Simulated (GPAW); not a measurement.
# 1T-NiCl2 monolayer in an electric field

Aim: the dipole that a field along the normal induces in 1T-NiCl2 monolayer.

Calculated with GPAW 26.7.0; GPAW, PAW setups; layer in a repeated cell with vacuum, relaxation of atoms and in-plane cell, in the first sound run; inputs show where later runs differ.

**1. Starting point**

The cell holds 3 atoms: 2 Cl and 1 Ni. Its edges and angles: a = 3.500 Å, b = 3.500 Å, c = 19.829 Å, α = 90.0°, β = 90.0°, γ = 120.0°. Vacuum lies along c.

**2. Relaxation**

The atoms are relaxed first, since the surface dipole, and with it the work function, follows the positions of the outer layers.

Contents of run.py:

```python
import json
import numpy as np
from ase import Atoms
from ase.filters import FrechetCellFilter
from ase.optimize import BFGS
from gpaw import GPAW, PW

slab = Atoms(
    ['Cl', 'Ni', 'Cl'],
    positions=[
        [1.75000, 1.01036, 9.00000],
        [0.00000, 0.00000, 9.91443],
        [-0.00000, 2.02073, 10.82887]],
    cell=[[3.5, 0.0, 0.0], [-1.75, 3.03109, 0.0], [0.0, 0.0, 19.8289]],
    pbc=[True, True, True],
    magmoms=[0.0, 2.0, 0.0])

slab.calc = GPAW(mode=PW(600), xc='PBE', kpts={'size': (9, 9, 1), 'gamma': True},
                 occupations={'name': 'fermi-dirac', 'width': 0.05}, nbands='160%',
                 convergence={'density': 1e-05}, maxiter=200,
                 symmetry={'tolerance': 1e-3}, txt='slab.txt')
result = {}
# The in-plane cell is free; stress needs a cell that repeats along all three vectors
path = []
opt = BFGS(FrechetCellFilter(slab, mask=[1, 1, 0, 0, 0, 1]), maxstep=0.2)
opt.attach(lambda: path.append((slab.get_potential_energy(), slab.positions.tolist(), slab.get_forces().tolist())))
result['relaxed'] = bool(opt.run(fmax=0.02, steps=45))
result['path'] = path
result['cell'] = slab.cell.tolist()
print('in-plane lattice', slab.cell.cellpar().round(4)[[0, 1, 5]])
energy = slab.get_potential_energy()
fermi = slab.calc.get_fermi_level()
v = slab.calc.get_electrostatic_potential().mean((0, 1)) - fermi
n = slab.calc.get_pseudo_density().mean((0, 1))
L = slab.cell[2, 2]
z = np.arange(len(v)) * L / len(v)
low, high = slab.positions[:, 2].min(), slab.positions[:, 2].max()
below, above = np.interp([low - 6.8, high + 6.8], z, v)
slopes = [np.interp(x, z, np.gradient(v, z)) for x in (low - 6.8, high + 6.8)]
eps = np.array([[slab.calc.get_eigenvalues(k, s) for k in range(len(slab.calc.get_ibz_k_points()))]
                for s in range(slab.calc.get_number_of_spins())]) - fermi
top, bottom = eps[eps < 0].max(), eps[eps > 0].min()
dipole = slab.get_dipole_moment()[2]
print(f'energy {energy:.4f} eV, Fermi level {fermi:.4f} eV, dipole {dipole:.5f} e A')
print(f'potential 6.8 A off the faces, from the Fermi level: lower {below:.4f} eV, upper {above:.4f} eV')
print(f'slope of the potential there: lower {slopes[0]:.5f}, upper {slopes[1]:.5f} eV/A')
print(f'nearest levels on the mesh: {top:.4f} and {bottom:.4f} eV')
print('magnetic moment', round(slab.get_magnetic_moment(), 3))
result.update(energy=energy, fermi=fermi, dipole=dipole, below=below, above=above, slopes=slopes, edges=[top, bottom],
              z=z.tolist(), v=v.tolist(), n=n.tolist(), positions=slab.positions.tolist(),
              forces=slab.get_forces(apply_constraint=False).tolist(), moments=slab.get_magnetic_moments().tolist())
json.dump(result, open('result.json', 'w'))
```

Started as:

```bash
OMP_NUM_THREADS=1 OPENBLAS_NUM_THREADS=1 python run.py
```

The program printed:

```text
Step          Energy          fmax
BFGS:    0      -11.120878        4.578755
BFGS:    1      -11.812417        3.253636
BFGS:    2      -12.548084        1.091640
BFGS:    3      -12.632849        0.488301
BFGS:    4      -12.654755        0.530528
BFGS:    5      -12.672195        0.570660
BFGS:    6      -12.702432        0.516027
BFGS:    7      -12.729632        0.318057
BFGS:    8      -12.743275        0.140129
BFGS:    9      -12.745570        0.023250
BFGS:   10      -12.745771        0.002076
in-plane lattice [  3.4983   3.4983 120.    ]
energy -12.7458 eV, Fermi level -3.2868 eV, dipole -0.00029 e A
potential 6.8 A off the faces, from the Fermi level: lower 6.0372 eV, upper 6.0382 eV
slope of the potential there: lower -0.00026, upper -0.00027 eV/A
nearest levels on the mesh: -0.5790 and 0.6459 eV
magnetic moment 2.0
```

Run time: 14 min. Hardware: 1 thread of Arm Neoverse V2, shared host; peak memory 0.63 GiB.

Numbers from this step:

- dipole along the normal: -2.88e-4 e·Å
- levels nearest the Fermi level on the mesh: -0.5790, 0.6459 eV from the Fermi level
- site moments: 0.1334, 1.489, 0.1334 μB
- sum of the site moments: 1.756 μB

The electrostatic potential energy of an electron (without an applied field's), less the Fermi level, planar mean by z:

| z (Å) | electrostatic potential energy of an electron (without an applied field's), less the Fermi level, planar mean (eV) |
| --- | --- |
| 0.0 | 6.04 |
| 0.5 | 6.04 |
| 1.0 | 6.04 |
| 1.5 | 6.04 |
| 2.0 | 6.04 |
| 2.5 | 6.04 |
| 3.0 | 6.04 |
| 3.5 | 6.04 |
| 4.0 | 6.04 |
| 4.5 | 6.04 |
| 5.0 | 6.04 |
| 5.5 | 6.03 |
| 6.0 | 6.03 |
| 6.5 | 6.00 |
| 7.0 | 5.84 |
| 7.5 | 5.00 |
| 8.0 | 0.480 |
| 8.5 | -13.3 |
| 9.0 | -6.74 |
| 9.5 | -4.81 |
| 10.0 | -8.08 |
| 10.5 | -3.67 |
| 11.0 | -11.1 |
| 11.5 | -8.32 |
| 12.0 | 2.87 |
| 12.5 | 5.46 |
| 13.0 | 5.93 |
| 13.5 | 6.02 |
| 14.0 | 6.04 |
| 14.5 | 6.04 |
| 15.0 | 6.04 |
| 15.5 | 6.04 |
| 16.0 | 6.04 |
| 16.5 | 6.04 |
| 17.0 | 6.04 |
| 17.5 | 6.04 |
| 18.0 | 6.04 |
| 18.5 | 6.04 |
| 19.0 | 6.04 |
| 19.5 | 6.04 |

The pseudo valence density, planar mean by z:

z (Å), pseudo valence density, planar mean (e/Å³) and a bar:
```
      5.5       0.00 
      6.0       0.00 
      6.5       0.00 
      7.0       0.01 
      7.5       0.07 #
      8.0       0.29 #####
      8.5       0.43 #######
      9.0       0.49 ########
      9.5       0.84 ##############
     10.0       1.84 ##############################
     10.5       0.54 #########
     11.0       0.48 ########
     11.5       0.43 #######
     12.0       0.19 ###
     12.5       0.04 #
     13.0       0.01 
     13.5       0.00 
     14.0       0.00 
     14.5       0.00
```

Site moment by atom:

| atom | site moment (μB) |
| --- | --- |
| Cl1 | 0.13 |
| Ni2 | 1.49 |
| Cl3 | 0.13 |

The relaxation lowered the energy of the cell by 1.62 eV (energies extrapolated to zero smearing; the optimiser's log prints free energies). The largest force left on a free atom is 4.5e-4 eV/Å.

**3. The slab's potential**

The work function is the vacuum plateau of the electrostatic potential less the Fermi level; a dipole layer lets the two faces have plateaus of their own.

This step: GPAW, PAW setups; slab in vacuum (GPAW 26.7.0).

The cell differs from the one that the last finished run ended in (c 19.829 → 20.622 Å).

Edit run.py of step 2 so:

```diff
@@ -3,4 +3,2 @@
 from ase import Atoms
-from ase.filters import FrechetCellFilter
-from ase.optimize import BFGS
 from gpaw import GPAW, PW
@@ -10,22 +8,15 @@
     positions=[
-        [1.75000, 1.01036, 9.00000],
-        [0.00000, 0.00000, 9.91443],
-        [-0.00000, 2.02073, 10.82887]],
-    cell=[[3.5, 0.0, 0.0], [-1.75, 3.03109, 0.0], [0.0, 0.0, 19.8289]],
-    pbc=[True, True, True],
+        [1.74914, 1.00986, 9.00000],
+        [0.00000, -0.00000, 10.31107],
+        [-0.00000, 2.01974, 11.62214]],
+    cell=[[3.49828, -0.0, 0.0], [-1.74914, 3.0296, 0.0], [0.0, 0.0, 20.6221]],
+    pbc=[True, True, False],
     magmoms=[0.0, 2.0, 0.0])
 
-slab.calc = GPAW(mode=PW(600), xc='PBE', kpts={'size': (9, 9, 1), 'gamma': True},
+slab.calc = GPAW(mode=PW(400), xc='PBE', kpts={'size': (9, 9, 1), 'gamma': True},
                  occupations={'name': 'fermi-dirac', 'width': 0.05}, nbands='160%',
                  convergence={'density': 1e-05}, maxiter=200,
+                 poissonsolver={'dipolelayer': 'xy'},
                  symmetry={'tolerance': 1e-3}, txt='slab.txt')
 result = {}
-# The in-plane cell is free; stress needs a cell that repeats along all three vectors
-path = []
-opt = BFGS(FrechetCellFilter(slab, mask=[1, 1, 0, 0, 0, 1]), maxstep=0.2)
-opt.attach(lambda: path.append((slab.get_potential_energy(), slab.positions.tolist(), slab.get_forces().tolist())))
-result['relaxed'] = bool(opt.run(fmax=0.02, steps=45))
-result['path'] = path
-result['cell'] = slab.cell.tolist()
-print('in-plane lattice', slab.cell.cellpar().round(4)[[0, 1, 5]])
 energy = slab.get_potential_energy()
```

The program printed:

```text
energy -12.6452 eV, Fermi level -3.3905 eV, dipole 0.00040 e A
potential 6.8 A off the faces, from the Fermi level: lower 6.0396 eV, upper 6.0331 eV
slope of the potential there: lower -0.00001, upper 0.00001 eV/A
nearest levels on the mesh: -0.5792 and 0.6461 eV
magnetic moment 2.0
```

Run time: 55 s. Hardware: 1 thread; peak memory 0.27 GiB.

Numbers from this step:

- dipole along the normal: 4.03e-4 e·Å
- levels nearest the Fermi level on the mesh: -0.5792, 0.6461 eV from the Fermi level
- upper work function: 6.033 eV
- lower work function: 6.040 eV
- site moments: 0.1321, 1.489, 0.1321 μB
- upper ionisation energy: 6.612 eV
- sum of the site moments: 1.753 μB

The electrostatic potential energy of an electron (without an applied field's), less the Fermi level, planar mean by z:

| z (Å) | electrostatic potential energy of an electron (without an applied field's), less the Fermi level, planar mean (eV) |
| --- | --- |
| 0 | 6.04 |
| 1 | 6.04 |
| 2 | 6.04 |
| 3 | 6.04 |
| 4 | 6.04 |
| 5 | 6.04 |
| 6 | 6.04 |
| 7 | 5.99 |
| 8 | 4.55 |
| 9 | -14.4 |
| 10 | -5.96 |
| 11 | -3.86 |
| 12 | -5.02 |
| 13 | 5.63 |
| 14 | 6.02 |
| 15 | 6.03 |
| 16 | 6.03 |
| 17 | 6.03 |
| 18 | 6.03 |
| 19 | 6.03 |
| 20 | 6.03 |

The pseudo valence density, planar mean by z:

| z (Å) | pseudo valence density, planar mean (e/Å³) |
| --- | --- |
| 6 | 1.1e-4 |
| 7 | 0.00329 |
| 8 | 0.0974 |
| 9 | 0.431 |
| 10 | 1.17 |
| 11 | 0.483 |
| 12 | 0.410 |
| 13 | 0.0277 |
| 14 | 9.0e-4 |
| 15 | 3.3e-5 |

The layer is gapped, so the Fermi level lies somewhere inside the gap, set by smearing and numerics, and these work functions are no property of the material; the band edges below the vacuum level are. The potential is flat to 8.9e-6 eV/Å where it is read, so the vacuum is wide enough.

**4. In a field**

A uniform field along the normal polarises the slab; the atoms stay fixed, so this is the electronic response alone.

Edit run.py of step 3 so:

```diff
@@ -4,2 +4,3 @@
 from gpaw import GPAW, PW
+from gpaw.external import ConstantElectricField
 
@@ -19,2 +20,3 @@
                  poissonsolver={'dipolelayer': 'xy'},
+                 external=ConstantElectricField(-0.2, [0, 0, 1]),
                  symmetry={'tolerance': 1e-3}, txt='slab.txt')
```

The program printed:

```text
energy -12.6494 eV, Fermi level -3.3916 eV, dipole -0.04745 e A
potential 6.8 A off the faces, from the Fermi level: lower 5.6328 eV, upper 6.4429 eV
slope of the potential there: lower -0.00001, upper 0.00001 eV/A
nearest levels on the mesh: -0.5778 and 0.6426 eV
magnetic moment 2.0
```

Run time: 3.6 min. Hardware: 1 thread; peak memory 0.38 GiB.

Numbers from this step:

```yaml
dipole_along_the_normal: -0.04745 e·Å
levels_nearest_the_fermi_level_on_the_mesh: -0.5778, 0.6426 eV from the Fermi level
site_moments: 0.1344, 1.489, 0.1298 μB
potential_below_the_slab_the_applied_field_s_own_ramp_left_out: 5.633 eV from the Fermi level
potential_above_the_slab_the_applied_field_s_own_ramp_left_out: 6.443 eV from the Fermi level
```

Electrostatic potential energy of an electron (without an applied field's), less the Fermi level, planar mean against z:

| z (Å) | electrostatic potential energy of an electron (without an applied field's), less the Fermi level, planar mean (eV) |
| --- | --- |
| 0 | 6.04 |
| 1 | 5.63 |
| 2 | 5.63 |
| 3 | 5.63 |
| 4 | 5.63 |
| 5 | 5.63 |
| 6 | 5.63 |
| 7 | 5.59 |
| 8 | 4.18 |
| 9 | -14.6 |
| 10 | -6.01 |
| 11 | -3.74 |
| 12 | -4.73 |
| 13 | 6.02 |
| 14 | 6.43 |
| 15 | 6.44 |
| 16 | 6.44 |
| 17 | 6.44 |
| 18 | 6.44 |
| 19 | 6.44 |
| 20 | 6.44 |

Force by atom:

| atom | x (eV/Å) | y (eV/Å) | z (eV/Å) | size |
| --- | --- | --- | --- | --- |
| Cl1 | 0.0000 | -0.0043 | 0.0249 | 0.0253 |
| Ni2 | 0.0000 | -0.0001 | -0.0527 | 0.0527 |
| Cl3 | 0.0000 | 0.0043 | 0.0278 | 0.0281 |

The dipole is now -0.0474 e Å, against 4.0e-4 in the run without a field.

**5. Field on**

Edit run.py of step 4 so:

```diff
@@ -20,3 +20,3 @@
                  poissonsolver={'dipolelayer': 'xy'},
-                 external=ConstantElectricField(-0.2, [0, 0, 1]),
+                 external=ConstantElectricField(-0.1, [0, 0, 1]),
                  symmetry={'tolerance': 1e-3}, txt='slab.txt')
```

The program printed:

```text
energy -12.6458 eV, Fermi level -3.3908 eV, dipole -0.02372 e A
potential 6.8 A off the faces, from the Fermi level: lower 5.8343 eV, upper 6.2393 eV
slope of the potential there: lower -0.00001, upper 0.00001 eV/A
nearest levels on the mesh: -0.5780 and 0.6427 eV
magnetic moment 2.0
```

Elapsed: 3.6 min, on 1 thread; peak memory 0.39 GiB.

Numbers from this step:

- dipole along the normal: -0.02372 e·Å
- levels nearest the Fermi level on the mesh: -0.5780, 0.6427 eV from the Fermi level
- site moments: 0.1332, 1.489, 0.1310 μB
- potential below the slab, the applied field's own ramp left out: 5.834 eV from the Fermi level
- potential above the slab, the applied field's own ramp left out: 6.239 eV from the Fermi level

Table of electrostatic potential energy of an electron (without an applied field's), less the Fermi level, planar mean by z:

| z (Å) | electrostatic potential energy of an electron (without an applied field's), less the Fermi level, planar mean (eV) |
| --- | --- |
| 0.0 | 6.04 |
| 0.5 | 5.83 |
| 1.0 | 5.83 |
| 1.5 | 5.83 |
| 2.0 | 5.83 |
| 2.5 | 5.83 |
| 3.0 | 5.83 |
| 3.5 | 5.83 |
| 4.0 | 5.83 |
| 4.5 | 5.83 |
| 5.0 | 5.83 |
| 5.5 | 5.83 |
| 6.0 | 5.83 |
| 6.5 | 5.82 |
| 7.0 | 5.79 |
| 7.5 | 5.57 |
| 8.0 | 4.36 |
| 8.5 | -1.83 |
| 9.0 | -14.5 |
| 9.5 | -5.06 |
| 10.0 | -5.99 |
| 10.5 | -7.26 |
| 11.0 | -3.80 |
| 11.5 | -13.3 |
| 12.0 | -4.87 |
| 12.5 | 3.96 |
| 13.0 | 5.82 |
| 13.5 | 6.16 |
| 14.0 | 6.22 |
| 14.5 | 6.24 |
| 15.0 | 6.24 |
| 15.5 | 6.24 |
| 16.0 | 6.24 |
| 16.5 | 6.24 |
| 17.0 | 6.24 |
| 17.5 | 6.24 |
| 18.0 | 6.24 |
| 18.5 | 6.24 |
| 19.0 | 6.24 |
| 19.5 | 6.24 |
| 20.0 | 6.24 |
| 20.5 | 6.11 |

The dipole is now -0.0237 e Å, against 4.0e-4 in the run without a field.

**6. Field on**

Edit run.py of step 5 so:

```diff
@@ -20,3 +20,3 @@
                  poissonsolver={'dipolelayer': 'xy'},
-                 external=ConstantElectricField(-0.1, [0, 0, 1]),
+                 external=ConstantElectricField(-0.05, [0, 0, 1]),
                  symmetry={'tolerance': 1e-3}, txt='slab.txt')
```

The program printed:

```text
energy -12.6450 eV, Fermi level -3.3907 eV, dipole -0.01186 e A
potential 6.8 A off the faces, from the Fermi level: lower 5.9353 eV, upper 6.1378 eV
slope of the potential there: lower -0.00001, upper 0.00001 eV/A
nearest levels on the mesh: -0.5780 and 0.6428 eV
magnetic moment 2.0
```

Run time: 3.6 min. Hardware: 1 thread; peak memory 0.39 GiB.

Table of electrostatic potential energy of an electron (without an applied field's), less the Fermi level, planar mean by z:

z (Å), electrostatic potential energy of an electron (without an applied field's), less the Fermi level, planar mean (eV) and a bar from the least value:
```
        0        6.0 ##############################
        1        5.9 ##############################
        2        5.9 ##############################
        3        5.9 ##############################
        4        5.9 ##############################
        5        5.9 ##############################
        6        5.9 ##############################
        7        5.9 ##############################
        8        4.5 ############################
        9      -14.4 
       10       -6.0 ############
       11       -3.8 ###############
       12       -4.9 ##############
       13        5.7 #############################
       14        6.1 ##############################
       15        6.1 ##############################
       16        6.1 ##############################
       17        6.1 ##############################
       18        6.1 ##############################
       19        6.1 ##############################
       20        6.1 ##############################
```

**7. Field on**

Edit run.py of step 6 so:

```diff
@@ -20,3 +20,3 @@
                  poissonsolver={'dipolelayer': 'xy'},
-                 external=ConstantElectricField(-0.05, [0, 0, 1]),
+                 external=ConstantElectricField(0.05, [0, 0, 1]),
                  symmetry={'tolerance': 1e-3}, txt='slab.txt')
```

The program printed:

```text
energy -12.6450 eV, Fermi level -3.3907 eV, dipole 0.01186 e A
potential 6.8 A off the faces, from the Fermi level: lower 6.1378 eV, upper 5.9353 eV
slope of the potential there: lower -0.00001, upper 0.00001 eV/A
nearest levels on the mesh: -0.5780 and 0.6428 eV
magnetic moment 2.0
```

The job ended after 3.4 min (1 thread; peak memory 0.38 GiB).

Table of electrostatic potential energy of an electron (without an applied field's), less the Fermi level, planar mean by z:

| z (Å) | electrostatic potential energy of an electron (without an applied field's), less the Fermi level, planar mean (eV) |
| --- | --- |
| 0 | 6.04 |
| 1 | 6.14 |
| 2 | 6.14 |
| 3 | 6.14 |
| 4 | 6.14 |
| 5 | 6.14 |
| 6 | 6.14 |
| 7 | 6.09 |
| 8 | 4.64 |
| 9 | -14.3 |
| 10 | -5.95 |
| 11 | -3.89 |
| 12 | -5.09 |
| 13 | 5.53 |
| 14 | 5.92 |
| 15 | 5.93 |
| 16 | 5.94 |
| 17 | 5.94 |
| 18 | 5.94 |
| 19 | 5.94 |
| 20 | 5.94 |

[end of part 1 of 2]

[Logs are printed without paths, hosts, clocks, repeated set-up lines and the standing remarks that a program may print on its own settings, such as how far it seeks lower states.]

[Hosts, paths, dates, database ids (printed as entryN), source tags and the programs' standing remarks are cut or masked in the printed files.]
